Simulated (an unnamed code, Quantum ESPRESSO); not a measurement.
# Thickness dependence of 1T-MgF2, part 4 of 7

Wanted: polarisability and band edges of 1T-MgF2, layer by layer.

Quantum ESPRESSO 7.5; plane-wave DFT, RPBE, GBRV ultrasoft pseudopotentials made under PBE; geometry by the unnamed code with PAW datasets.

So far. Step 3 (SCF with pw.x, 1 layer: no field): The run needed 9 iterations to bring the estimated error under 1e-09 Ry; the largest force on any atom, held or free, is 0.21 eV/Å. Step 6 (Electrostatic potential, 1 layer): The slope in the vacuum is 0.100 eV/Å for an applied 0.10 V/Å, as it should be.

## Step 9: Relaxation with the unnamed code, 2 layers

Level of this step: plane-wave DFT, PBE-D3(BJ), unnamed-code PAW (unnamed code).

System of this step: 1T-MgF2, 2 layers, AA stacking. The cell holds 6 atoms: 4 F and 2 Mg. Its edges and angles: a = 3.100 Å, b = 3.100 Å, c = 23.878 Å, α = 90.0°, β = 90.0°, γ = 120.0°. It derives from MgF2. Vacuum lies along c.

The input, input.yaml:

```yaml
crystal:
  lattice:
    - [3.1, 0.0, 0.0]
    - [-1.55, 2.6846787517, 0.0]
    - [0.0, 0.0, 23.877708764]
  atoms:
    - { symbol: F, position: [0.6666666667, 0.3333333333, 0.3559805542] }
    - { symbol: Mg, position: [0.0, 0.0, 0.3934392233] }
    - { symbol: F, position: [0.3333333333, 0.6666666667, 0.4308978924] }
    - { symbol: F, position: [0.6666666667, 0.3333333333, 0.5691021076] }
    - { symbol: Mg, position: [0.0, 0.0, 0.6065607767] }
    - { symbol: F, position: [0.3333333333, 0.6666666667, 0.6440194458] }
kpoints:
  mp_grid: { grid: [12, 12, 1] }
hamiltonian:
  xc: pbe
  dispersion: d3bj
scf:
  occupations: { method: fermi_dirac, width: 0.05 }
  convergence: { dr2_threshold: 1.0e-08 }
efield:
  axis: 3
  dipole_correction: true
  ramp_position: 0.97
  ramp_width: 0.04
relax:
  f_tol: 0.01
  cell: { fix: [c, alpha, beta] }
output:
  write_potential: true
  write_density: true
  volumetric_format: npy
```

On the command line:

```sh
$ dft run input.yaml --threads 4 --pin off --max-ram 8192MiB --backend cpu --events-out ev --progress --plain --runs-dir out
```

Numbers of over 12 decimals in the logs are rounded to 6 here.

Output:

```text
[...]
Crystal: 6 atoms, lattice volume = 198.722 Å³
Basis set: ecut = 420 eV, 3859 PW (Γ), exchange–correlation on 48×48×320 points (8 copies of the dense FFT grid, shifted against one another)
Bands: 30, of which v1, the nominal top of the filled ones, is band 24 counted from 1 (23 counted from 0)
Symmetry: 6 space group operations
k-points: 19 of 144 (time reversal used)
[...]
SCF iter   1: F=—  HF=-7090.988292 eV  |F-HF|=—  |Δ(HF+E_count)|=         —  Δρ=8.73e-4  dr2=1.58e-3  ethr=1.77e-3  p=-0.000 e·Å  D=-7.58e-5 V/Å  ΔV_dip=0.00 eV  dr2_dipole=4.52e-9  V_vac-E_F(+/−)=5.60/5.60 eV  ⟨swp⟩=7.8  Hψ=2858  notcnv=0
[...]
SCF iter   7: F=-7090.991869 eV  HF=-7090.991869 eV  |F-HF|=8.40e-9  |Δ(HF+E_count)|=   2.39e-8  Δρ=1.70e-6  dr2=3.12e-9  ethr=2.08e-11  p=0.000 e·Å  D=6.75e-7 V/Å  ΔV_dip=-0.00 eV  dr2_dipole=3.10e-15  V_vac-E_F(+/−)=5.81/5.81 eV  ⟨swp⟩=7.9  Hψ=3815  notcnv=0
SCF 1 converged in 7 iterations: F = -7090.991869 eV  dr2 = 3.12e-9
[...]
relax step   1: F+E_penalty+E_count = -7090.99186916 eV  Δ(F+E_penalty+E_count) = +0.000e0 eV  max|allowed force component| = 5.456e-1 eV/Å  Δτ_max = 0.0000 Å  P = +1.008 GPa  Ω = 198.722 Å³  fix = [c, alpha, beta]  reactions: c +1.293 GPa  (7 SCF iters, accepted)
Crystal: 6 atoms, lattice volume = 196.497 Å³
Basis set: ecut = 420 eV, 3823 PW (Γ), exchange–correlation on 48×48×320 points (8 copies of the dense FFT grid, shifted against one another)
[...]
SCF iter   8: F=-7091.058626 eV  HF=-7091.058626 eV  |F-HF|=5.82e-9  |Δ(HF+E_count)|=   2.00e-7  Δρ=3.39e-6  dr2=8.50e-9  ethr=2.08e-11  p=0.000 e·Å  D=1.68e-6 V/Å  ΔV_dip=-0.00 eV  dr2_dipole=5.89e-15  V_vac-E_F(+/−)=5.95/5.95 eV  ⟨swp⟩=7.7  Hψ=4032  notcnv=0
SCF 2 converged in 8 iterations: F = -7091.058626 eV  dr2 = 8.50e-9
relax step   2: F+E_penalty+E_count = -7091.05862641 eV  Δ(F+E_penalty+E_count) = -6.676e-2 eV  max|allowed force component| = 1.993e-1 eV/Å  Δτ_max = 0.1944 Å  P = +0.534 GPa  Ω = 196.497 Å³  energy of the carried Pulay correction = +3.319e-3 eV  fix = [c, alpha, beta]  reactions: c +0.379 GPa  (8 SCF iters, accepted)
Crystal: 6 atoms, lattice volume = 196.829 Å³
[...]
SCF iter   9: F=-7091.074941 eV  HF=-7091.074941 eV  |F-HF|=1.47e-10  |Δ(HF+E_count)|=   1.46e-8  Δρ=7.67e-7  dr2=6.32e-10  ethr=2.08e-11  p=0.000 e·Å  D=6.80e-7 V/Å  ΔV_dip=-0.00 eV  dr2_dipole=1.03e-14  V_vac-E_F(+/−)=6.01/6.01 eV  ⟨swp⟩=9.0  Hψ=3489  notcnv=0
SCF 3 converged in 9 iterations: F = -7091.074941 eV  dr2 = 6.32e-10
relax step   3: F+E_penalty+E_count = -7091.07494083 eV  Δ(F+E_penalty+E_count) = -1.631e-2 eV  max|allowed force component| = 3.989e-2 eV/Å  Δτ_max = 0.1906 Å  P = +0.111 GPa  Ω = 196.829 Å³  energy of the carried Pulay correction = +2.821e-3 eV  fix = [c, alpha, beta]  reactions: c -0.062 GPa  (9 SCF iters, accepted)
[...]
relax step   4: F+E_penalty+E_count = -7091.07452748 eV  Δ(F+E_penalty+E_count) = +4.133e-4 eV  max|allowed force component| = 4.082e-3 eV/Å  Δτ_max = 0.0288 Å  P = +0.013 GPa  Ω = 197.796 Å³  energy of the carried Pulay correction = +1.377e-3 eV  fix = [c, alpha, beta]  reactions: c -0.044 GPa  (7 SCF iters, accepted)
[...]
relax step   5: F+E_penalty+E_count = -7091.07420683 eV  Δ(F+E_penalty+E_count) = +3.206e-4 eV  max|allowed force component| = 5.479e-3 eV/Å  Δτ_max = 0.0166 Å  P = -0.021 GPa  Ω = 198.121 Å³  energy of the carried Pulay correction = +8.939e-4 eV  fix = [c, alpha, beta]  reactions: c -0.028 GPa  (7 SCF iters, accepted)
[...]
SCF iter   1: F=—  HF=-7091.073398 eV  |F-HF|=—  |Δ(HF+E_count)|=         —  Δρ=2.09e-5  dr2=1.26e-7  ethr=4.03e-7  p=0.000 e·Å  D=9.03e-7 V/Å  ΔV_dip=-0.00 eV  dr2_dipole=9.75e-13  V_vac-E_F(+/−)=6.01/6.01 eV  ⟨swp⟩=4.2  Hψ=4744  notcnv=0
[...]
eigensolver tolerance schedule: the retry pair's looser diagonalisation over-reported the residual by 1534.70 of it (diagonalisation noise at 0.25 of the residual, at the tolerance the schedule requests for it); recorded, not acted on — ethr = c·dr2/N_el stays at c = 1.0e-1
[...]
SCF iter   2: F=—  HF=-7091.073357 eV  |F-HF|=—  |Δ(HF+E_count)|=   4.10e-5  Δρ=9.17e-6  dr2=4.29e-8  ethr=2.63e-10  p=0.000 e·Å  D=2.36e-7 V/Å  ΔV_dip=-0.00 eV  dr2_dipole=7.98e-13  V_vac-E_F(+/−)=6.01/6.01 eV  ⟨swp⟩=3.1  Hψ=1262  notcnv=0
SCF iter   3: F=-7091.073357 eV  HF=-7091.073357 eV  |F-HF|=3.70e-9  |Δ(HF+E_count)|=   2.08e-8  Δρ=4.61e-6  dr2=6.34e-9  ethr=2.08e-11  p=0.000 e·Å  D=8.87e-7 V/Å  ΔV_dip=-0.00 eV  dr2_dipole=7.18e-15  V_vac-E_F(+/−)=6.01/6.01 eV  ⟨swp⟩=11.2  Hψ=4196  notcnv=0
SCF 6 converged in 3 iterations: F = -7091.073357 eV  dr2 = 6.34e-9
relax step   6: F+E_penalty+E_count = -7091.07335704 eV  Δ(F+E_penalty+E_count) = +8.498e-4 eV  max|allowed force component| = 5.494e-3 eV/Å  Δτ_max = 0.0000 Å  P = -0.031 GPa  Ω = 198.121 Å³  fix = [c, alpha, beta]  reactions: c -0.020 GPa  stress off target by 3.63e-2 GPa on what of the cell is left free  SCF on the basis re-selected at this cell (its energy is not comparable with the rows above)  (3 SCF iters)
basis re-selected at this cell: Δ(F+E_penalty+E_count) = +8.498e-4 eV, ΔP = -0.009 GPa vs the last step (what re-selecting the basis moved, of the pressure what is left beyond the Pulay correction that the steps carried, after the strain that the cell walked since its last selection, with what the two solves' SCF thresholds leave and, on support functions, any second-order correction that the steps lacked; it is no m [...]
[...]
SCF converged after 3 iterations
Free energy (F): -7091.073357 eV
[...]
Internal energy: -7091.073357 eV  (E = F + TS)
E sigma→0 (E₀):  -7091.073357 eV
Fermi energy:    -2.071946 eV
Dipole field:    D = 0.000001 V/Å  (p = 0.000001 e·Å, saw-weighted, corrected)
Work function:   Φ+ = 6.0080 eV   Φ− = 6.0080 eV
[...]
--- Forces (eV/Å), atoms counted from 1 ---
  atom   1  F     -0.00000000    -0.00000000     0.00549389
  atom   2  Mg     0.00000000    -0.00000000    -0.00094204
  atom   3  F      0.00000000     0.00000000    -0.00438641
  atom   4  F      0.00000000    -0.00000000     0.00438696
  atom   5  Mg     0.00000000     0.00000000     0.00094157
  atom   6  F      0.00000000     0.00000000    -0.00549354
  max |Σ_I F_I| component: 4.30e-7 eV/Å
--- Stress (GPa, compression-positive) ---
       -0.036260       0.000000      -0.000000
       -0.000000      -0.036260      -0.000000
       -0.000000      -0.000000      -0.019797
  P = ⅓ Tr σ = -0.0308 GPa (-0.308 kbar)
--- Band table (eV; the first three rows and the last of 19) ---
  k-point 0: bands = [... 20 lower, -6.2583, -6.2323, -6.2323, -5.8506, 1.4228, 2.1560, 3.3355, 4.0836, ... 2 higher]
  k-point 1: bands = [... 20 lower, -6.2732, -6.2431, -6.1652, -5.8029, 1.6715, 2.3662, 3.4771, 4.2337, ... 2 higher]
  k-point 2: bands = [... 20 lower, -6.3138, -6.2742, -6.0042, -5.7504, 2.3445, 2.9456, 3.8937, 4.6703, ... 2 higher]
  k-point 18: bands = [... 20 lower, -6.2149, -6.2149, -6.0350, -6.0350, 7.2845, 8.0090, 8.1964, 8.1964, ... 2 higher]
--- Relaxed structure (5 steps of the walk, 5 accepted, 1 SCFs on fresh bases) ---
[...]
cell:  # Å, volume = 198.1206 Å³
    - [3.095303, -1.7381298932129448e-19, 0]
    - [-1.547652, 2.680611, 0]
    - [0, 0, 23.877708764]
  atoms:
    - { symbol: F, position: [0.666667, 0.333333, 0.367325] }
    - { symbol: Mg, position: [1.1578462521491188e-17, 0, 0.406979] }
    - { symbol: F, position: [0.333333, 0.666667, 0.446428] }
    - { symbol: F, position: [0.666667, 0.333333, 0.553572] }
    - { symbol: Mg, position: [-1.1578464692802385e-17, 0, 0.593021] }
    - { symbol: F, position: [0.333333, 0.666667, 0.632676] }
```

Run time: 13 s. Hardware: 4 threads of Arm Neoverse V2, shared host; peak memory 0.49 GiB; 48 s of CPU time.

Relaxation path:

```
step  energy less that of the first step (eV)  largest force component (eV/Å)  pressure (GPa)  volume (Å³)
   1                                   0.0000                          0.5456            1.01       198.72
   2                                  -0.0668                          0.1993            0.53       196.50
   3                                  -0.0831                          0.0399            0.11       196.83
   4                                  -0.0827                          0.0041            0.01       197.80
   5                                  -0.0823                          0.0055           -0.02       198.12
  6*                                  -0.0815                          0.0055           -0.03       198.12
```

Relaxation steps marked * repeat the geometry before them on a plane-wave basis chosen anew for their cell, so energy and pressure can jump there.

```
cell as run  before  after  change
      a (Å)   3.100  3.095  -0.2 %
      b (Å)   3.100  3.095  -0.2 %
```

The atoms that moved most (Å, along periodic axes as changes of fractional coordinates times the final cell, across vacuum about the mean position):

```
atom     dx     dy      dz  length
  F4  0.000  0.000  -0.371   0.371
  F3  0.000  0.000   0.371   0.371
 Mg5  0.000  0.000  -0.323   0.323
 Mg2  0.000  0.000   0.323   0.323
  F1  0.000  0.000   0.271   0.271
  F6  0.000  0.000  -0.271   0.271
```

Final coordinates:

```xyz
6
Lattice="3.0953 0.0000 0.0000 -1.5477 2.6806 0.0000 0.0000 0.0000 23.8777" Properties=species:S:1:pos:R:3
F     1.5477    0.8935    8.7709
Mg    0.0000    0.0000    9.7177
F     0.0000    1.7871   10.6597
F     1.5477    0.8935   13.2180
Mg    0.0000    0.0000   14.1600
F     0.0000    1.7871   15.1068
```

This step gave:

- free energy: -7091.0734 eV
- Fermi energy: -2.072 eV
- gap by band count: 7.172 eV
- dipole along the normal: 1.10e-6 e·Å
- vacuum level at the upper face over a Fermi level inside the gap: 6.008 eV
- vacuum level at the lower face over a Fermi level inside the gap: 6.008 eV

## Step 10: Ground state, 2 layers: no field

Level of this step: plane-wave DFT, RPBE, GBRV ultrasoft pseudopotentials made under PBE (Quantum ESPRESSO 7.5). input_dft overrides the functional of the files.

The input, n2.f0.in:

```
&control
  prefix = 'n2.f0'
  outdir = './out'
  pseudo_dir = './pseudo'
  calculation = 'scf'
  tprnfor = .true.
  tefield = .true.
  dipfield = .true.
/
&system
  ibrav = 0
  nat = 6
  ntyp = 2
  ecutwfc = 40
  ecutrho = 200
  input_dft = 'rpbe'
  occupations = 'smearing'
  smearing = 'fd'
  degauss = 0.004
  edir = 3
  emaxpos = 0.97
  eopreg = 0.04
  eamp = 0.0
  nbnd = 28
/
&electrons
  conv_thr = 1e-09
  mixing_beta = 0.4
  electron_maxstep = 120
  mixing_mode = 'plain'
/
ATOMIC_SPECIES
  F   18.9984  f_pbe_v1.4.uspp.F.UPF
  Mg  24.3050  mg_pbe_v1.4.uspp.F.UPF
CELL_PARAMETERS angstrom
  3.09530329529803 -0.00000000000000 -0.00000000000000
  -1.54765164764901 2.68061128614578 -0.00000000000000
  -0.00000000000000 -0.00000000000000 23.87770876400000
ATOMIC_POSITIONS crystal
  F   0.666666666667 0.333333333333 0.367324501657
  Mg  0.000000000000 0.000000000000 0.406978944053
  F   0.333333333333 0.666666666667 0.446427667313
  F   0.666666666667 0.333333333333 0.553572331770
  Mg  -0.000000000000 -0.000000000000 0.593021053408
  F   0.333333333333 0.666666666667 0.632675501799
K_POINTS automatic
  12 12 1 0 0 0
```

On the command line:

```sh
$ OMP_NUM_THREADS=1 mpirun -n 4 pw.x -nk 4 -in n2.f0.in > n2.f0.out
```

Output:

```text
[banner, memory and clock lines left out]
Program PWSCF v.7.5 starts
[...]
number of electrons       =        48.00
     number of Kohn-Sham states=           28
     kinetic-energy cutoff     =      40.0000  Ry
     charge density cutoff     =     200.0000  Ry
[...]
number of k points=    74  Fermi-Dirac smearing, width (Ry)=  0.0040
[...]
Dense  grid:    63773 G-vectors     FFT dimensions: (  27,  27, 216)
[...]
negative rho (up, down):  6.694E-04 0.000E+00
[...]
Starting wfcs are   26 randomized atomic wfcs +    2 random wfcs
[...]
negative rho (up, down):  3.878E-04 0.000E+00
[...]
estimated scf accuracy    <       0.51425768 Ry
[...]
negative rho (up, down):  2.594E-04 0.000E+00
[...]
estimated scf accuracy    <       0.03367403 Ry
[...]
negative rho (up, down):  2.490E-04 0.000E+00
[...]
estimated scf accuracy    <       0.01043532 Ry
[...]
negative rho (up, down):  2.526E-04 0.000E+00
[...]
estimated scf accuracy    <       0.00044617 Ry
[...]
negative rho (up, down):  2.607E-04 0.000E+00
[...]
estimated scf accuracy    <       0.00007510 Ry
[...]
negative rho (up, down):  2.697E-04 0.000E+00
[...]
estimated scf accuracy    <       0.00000329 Ry
[...]
negative rho (up, down):  2.764E-04 0.000E+00
[...]
estimated scf accuracy    <       0.00000065 Ry
[...]
negative rho (up, down):  2.809E-04 0.000E+00
[...]
estimated scf accuracy    <       0.00000001 Ry
[...]
negative rho (up, down):  2.838E-04 0.000E+00
[...]
Total length         43.3174 bohr
[...]
estimated scf accuracy    <          2.9E-09 Ry
[...]
negative rho (up, down):  2.885E-04 0.000E+00
[...]
Computed dipole along edir(3) :
        Dipole                0.0000 Ry au,          0.0000 Debye
        Dipole field          0.0000 Ry au,
        Potential amp.       -0.0000 Ry
        Total length         43.3174 bohr
[...]
the Fermi energy is    -1.7942 ev
!    total energy              =    -446.36536109 Ry
     estimated scf accuracy    <          6.4E-11 Ry
     smearing contrib. (-TS)   =       0.00000000 Ry
     internal energy E=F+TS    =    -446.36536109 Ry
[...]
one-electron contribution =   -3496.17526374 Ry
     hartree contribution      =    1750.75571276 Ry
     xc contribution           =     -72.28355098 Ry
     ewald contribution        =    1371.33774087 Ry
     electric field correction =       0.00000000 Ry
     convergence has been achieved in  10 iterations
[...]
Total force =     0.015262     Total SCF correction =     0.000026
[...]
```

Read from the output:

| Item | Value |
| --- | --- |
| free energy | -6073.1101 eV |
| Fermi energy | -1.794 eV |
| dipole along the normal | 0 e·Å |
| valence top, on the run's zero | -5.696 eV |
| conduction bottom, on the run's zero | 1.698 eV |
| gap by band count | 7.394 eV |

## Step 11: Electrostatic potential, 2 layers

The input, n2.f0.pot.in:

```
&inputpp
  prefix = 'n2.f0'
  outdir = './out'
  filplot = 'n2.f0.pot.dat'
  plot_num = 11
/
```

On the command line:

```sh
$ OMP_NUM_THREADS=1 mpirun -n 4 pp.x -in n2.f0.pot.in > n2.f0.pot.out
```

Read from the output:

| Property | Result |
| --- | --- |
| slope of the potential above | 5.03e-5 eV/Å |
| upper vacuum line continued to the top atoms, over the valence top | 9.585 eV |
| slope of the potential below | -3.27e-5 eV/Å |
| lower vacuum line continued to the bottom atoms, over the valence top | 9.585 eV |
| vacuum level at the upper face over the valence top of the mesh | 9.586 eV |
| vacuum level at the lower face over the valence top of the mesh | 9.586 eV |

## Step 12: SCF with pw.x, 2 layers: field 0.1 V/Å

n2.f1.in is the input of step 10 with these lines changed:

```diff
@@ -1,3 +1,3 @@
 &control
-  prefix = 'n2.f0'
+  prefix = 'n2.f1'
   outdir = './out'
@@ -22,3 +22,3 @@
   eopreg = 0.04
-  eamp = 0.0
+  eamp = 0.00194469
   nbnd = 28
@@ -30,2 +30,3 @@
   mixing_mode = 'plain'
+  startingpot = 'file'
 /
```

On the command line:

```sh
$ cp -r out/n2.f0.save out/n2.f1.save
$ OMP_NUM_THREADS=1 mpirun -n 4 pw.x -nk 4 -in n2.f1.in > n2.f1.out
```

Output:

```text
[banner, memory and clock lines left out]
Program PWSCF v.7.5 starts
[...]
number of electrons       =        48.00
     number of Kohn-Sham states=           28
     kinetic-energy cutoff     =      40.0000  Ry
     charge density cutoff     =     200.0000  Ry
[...]
number of k points=    74  Fermi-Dirac smearing, width (Ry)=  0.0040
[...]
Dense  grid:    63773 G-vectors     FFT dimensions: (  27,  27, 216)
[...]
The initial density is read from file :
[...]
negative rho (up, down):  2.885E-04 0.000E+00
[...]
Starting wfcs are   26 randomized atomic wfcs +    2 random wfcs
[...]
negative rho (up, down):  2.884E-04 0.000E+00
[...]
estimated scf accuracy    <       0.00014887 Ry
[...]
negative rho (up, down):  2.884E-04 0.000E+00
[...]
estimated scf accuracy    <       0.00000940 Ry
[...]
negative rho (up, down):  2.884E-04 0.000E+00
[...]
estimated scf accuracy    <       0.00000037 Ry
[...]
negative rho (up, down):  2.884E-04 0.000E+00
[...]
estimated scf accuracy    <       0.00000002 Ry
[...]
negative rho (up, down):  2.884E-04 0.000E+00
[...]
estimated scf accuracy    <          3.2E-09 Ry
[...]
negative rho (up, down):  2.884E-04 0.000E+00
[...]
Computed dipole along edir(3) :
        Dipole                0.0348 Ry au,          0.0884 Debye
        Dipole field          0.0003 Ry au,
        E field amplitude [Ha a.u.]:  1.9447E-03
        Potential amp.        0.1402 Ry
        Total length         43.3174 bohr
[...]
the Fermi energy is    -1.7343 ev
!    total energy              =    -446.36542870 Ry
     estimated scf accuracy    <          1.5E-10 Ry
     smearing contrib. (-TS)   =       0.00000000 Ry
     internal energy E=F+TS    =    -446.36542870 Ry
[...]
one-electron contribution =   -3496.17467722 Ry
     hartree contribution      =    1750.75515504 Ry
     xc contribution           =     -72.28352352 Ry
     ewald contribution        =    1371.33774087 Ry
     electric field correction =      -0.00012387 Ry
     convergence has been achieved in   6 iterations
[...]
Total force =     0.016432     Total SCF correction =     0.000052
[...]
```

Read from the output:

* free energy: -6073.1110 eV
* Fermi energy: -1.734 eV
* dipole along the normal: 0.01840 e·Å
* valence top, on the run's zero: -5.617 eV
* conduction bottom, on the run's zero: 1.670 eV
* gap by band count: 7.287 eV

## Step 13: Potential by pp.x, 2 layers

The input, n2.f1.pot.in:

```
&inputpp
  prefix = 'n2.f1'
  outdir = './out'
  filplot = 'n2.f1.pot.dat'
  plot_num = 11
/
```

On the command line:

```sh
$ OMP_NUM_THREADS=1 mpirun -n 4 pp.x -in n2.f1.pot.in > n2.f1.pot.out
```

This step gave:

* slope of the potential above: 0.1001 eV/Å
* upper vacuum line continued to the top atoms, over the valence top: 9.642 eV
* slope of the potential below: 0.09997 eV/Å
* lower vacuum line continued to the bottom atoms, over the valence top: 9.410 eV

The slope in the vacuum is 0.100 eV/Å for an applied 0.10 V/Å, as it should be.

(Part 4 of 7 ends here.)

[Logs are printed without paths, hosts, clocks, repeated set-up lines and the standing remarks that a program may print on its own settings, such as how far it seeks lower states.]

[Hosts, paths, dates, database ids (printed as entryN), source tags and the programs' standing remarks are cut or masked in the printed files.]

[Maps of the electrostatic potential energy from the unnamed code leave out the sawtooth potential of an applied field or a dipole correction, so their vacuum need not be flat; planar profiles and work functions include it.]
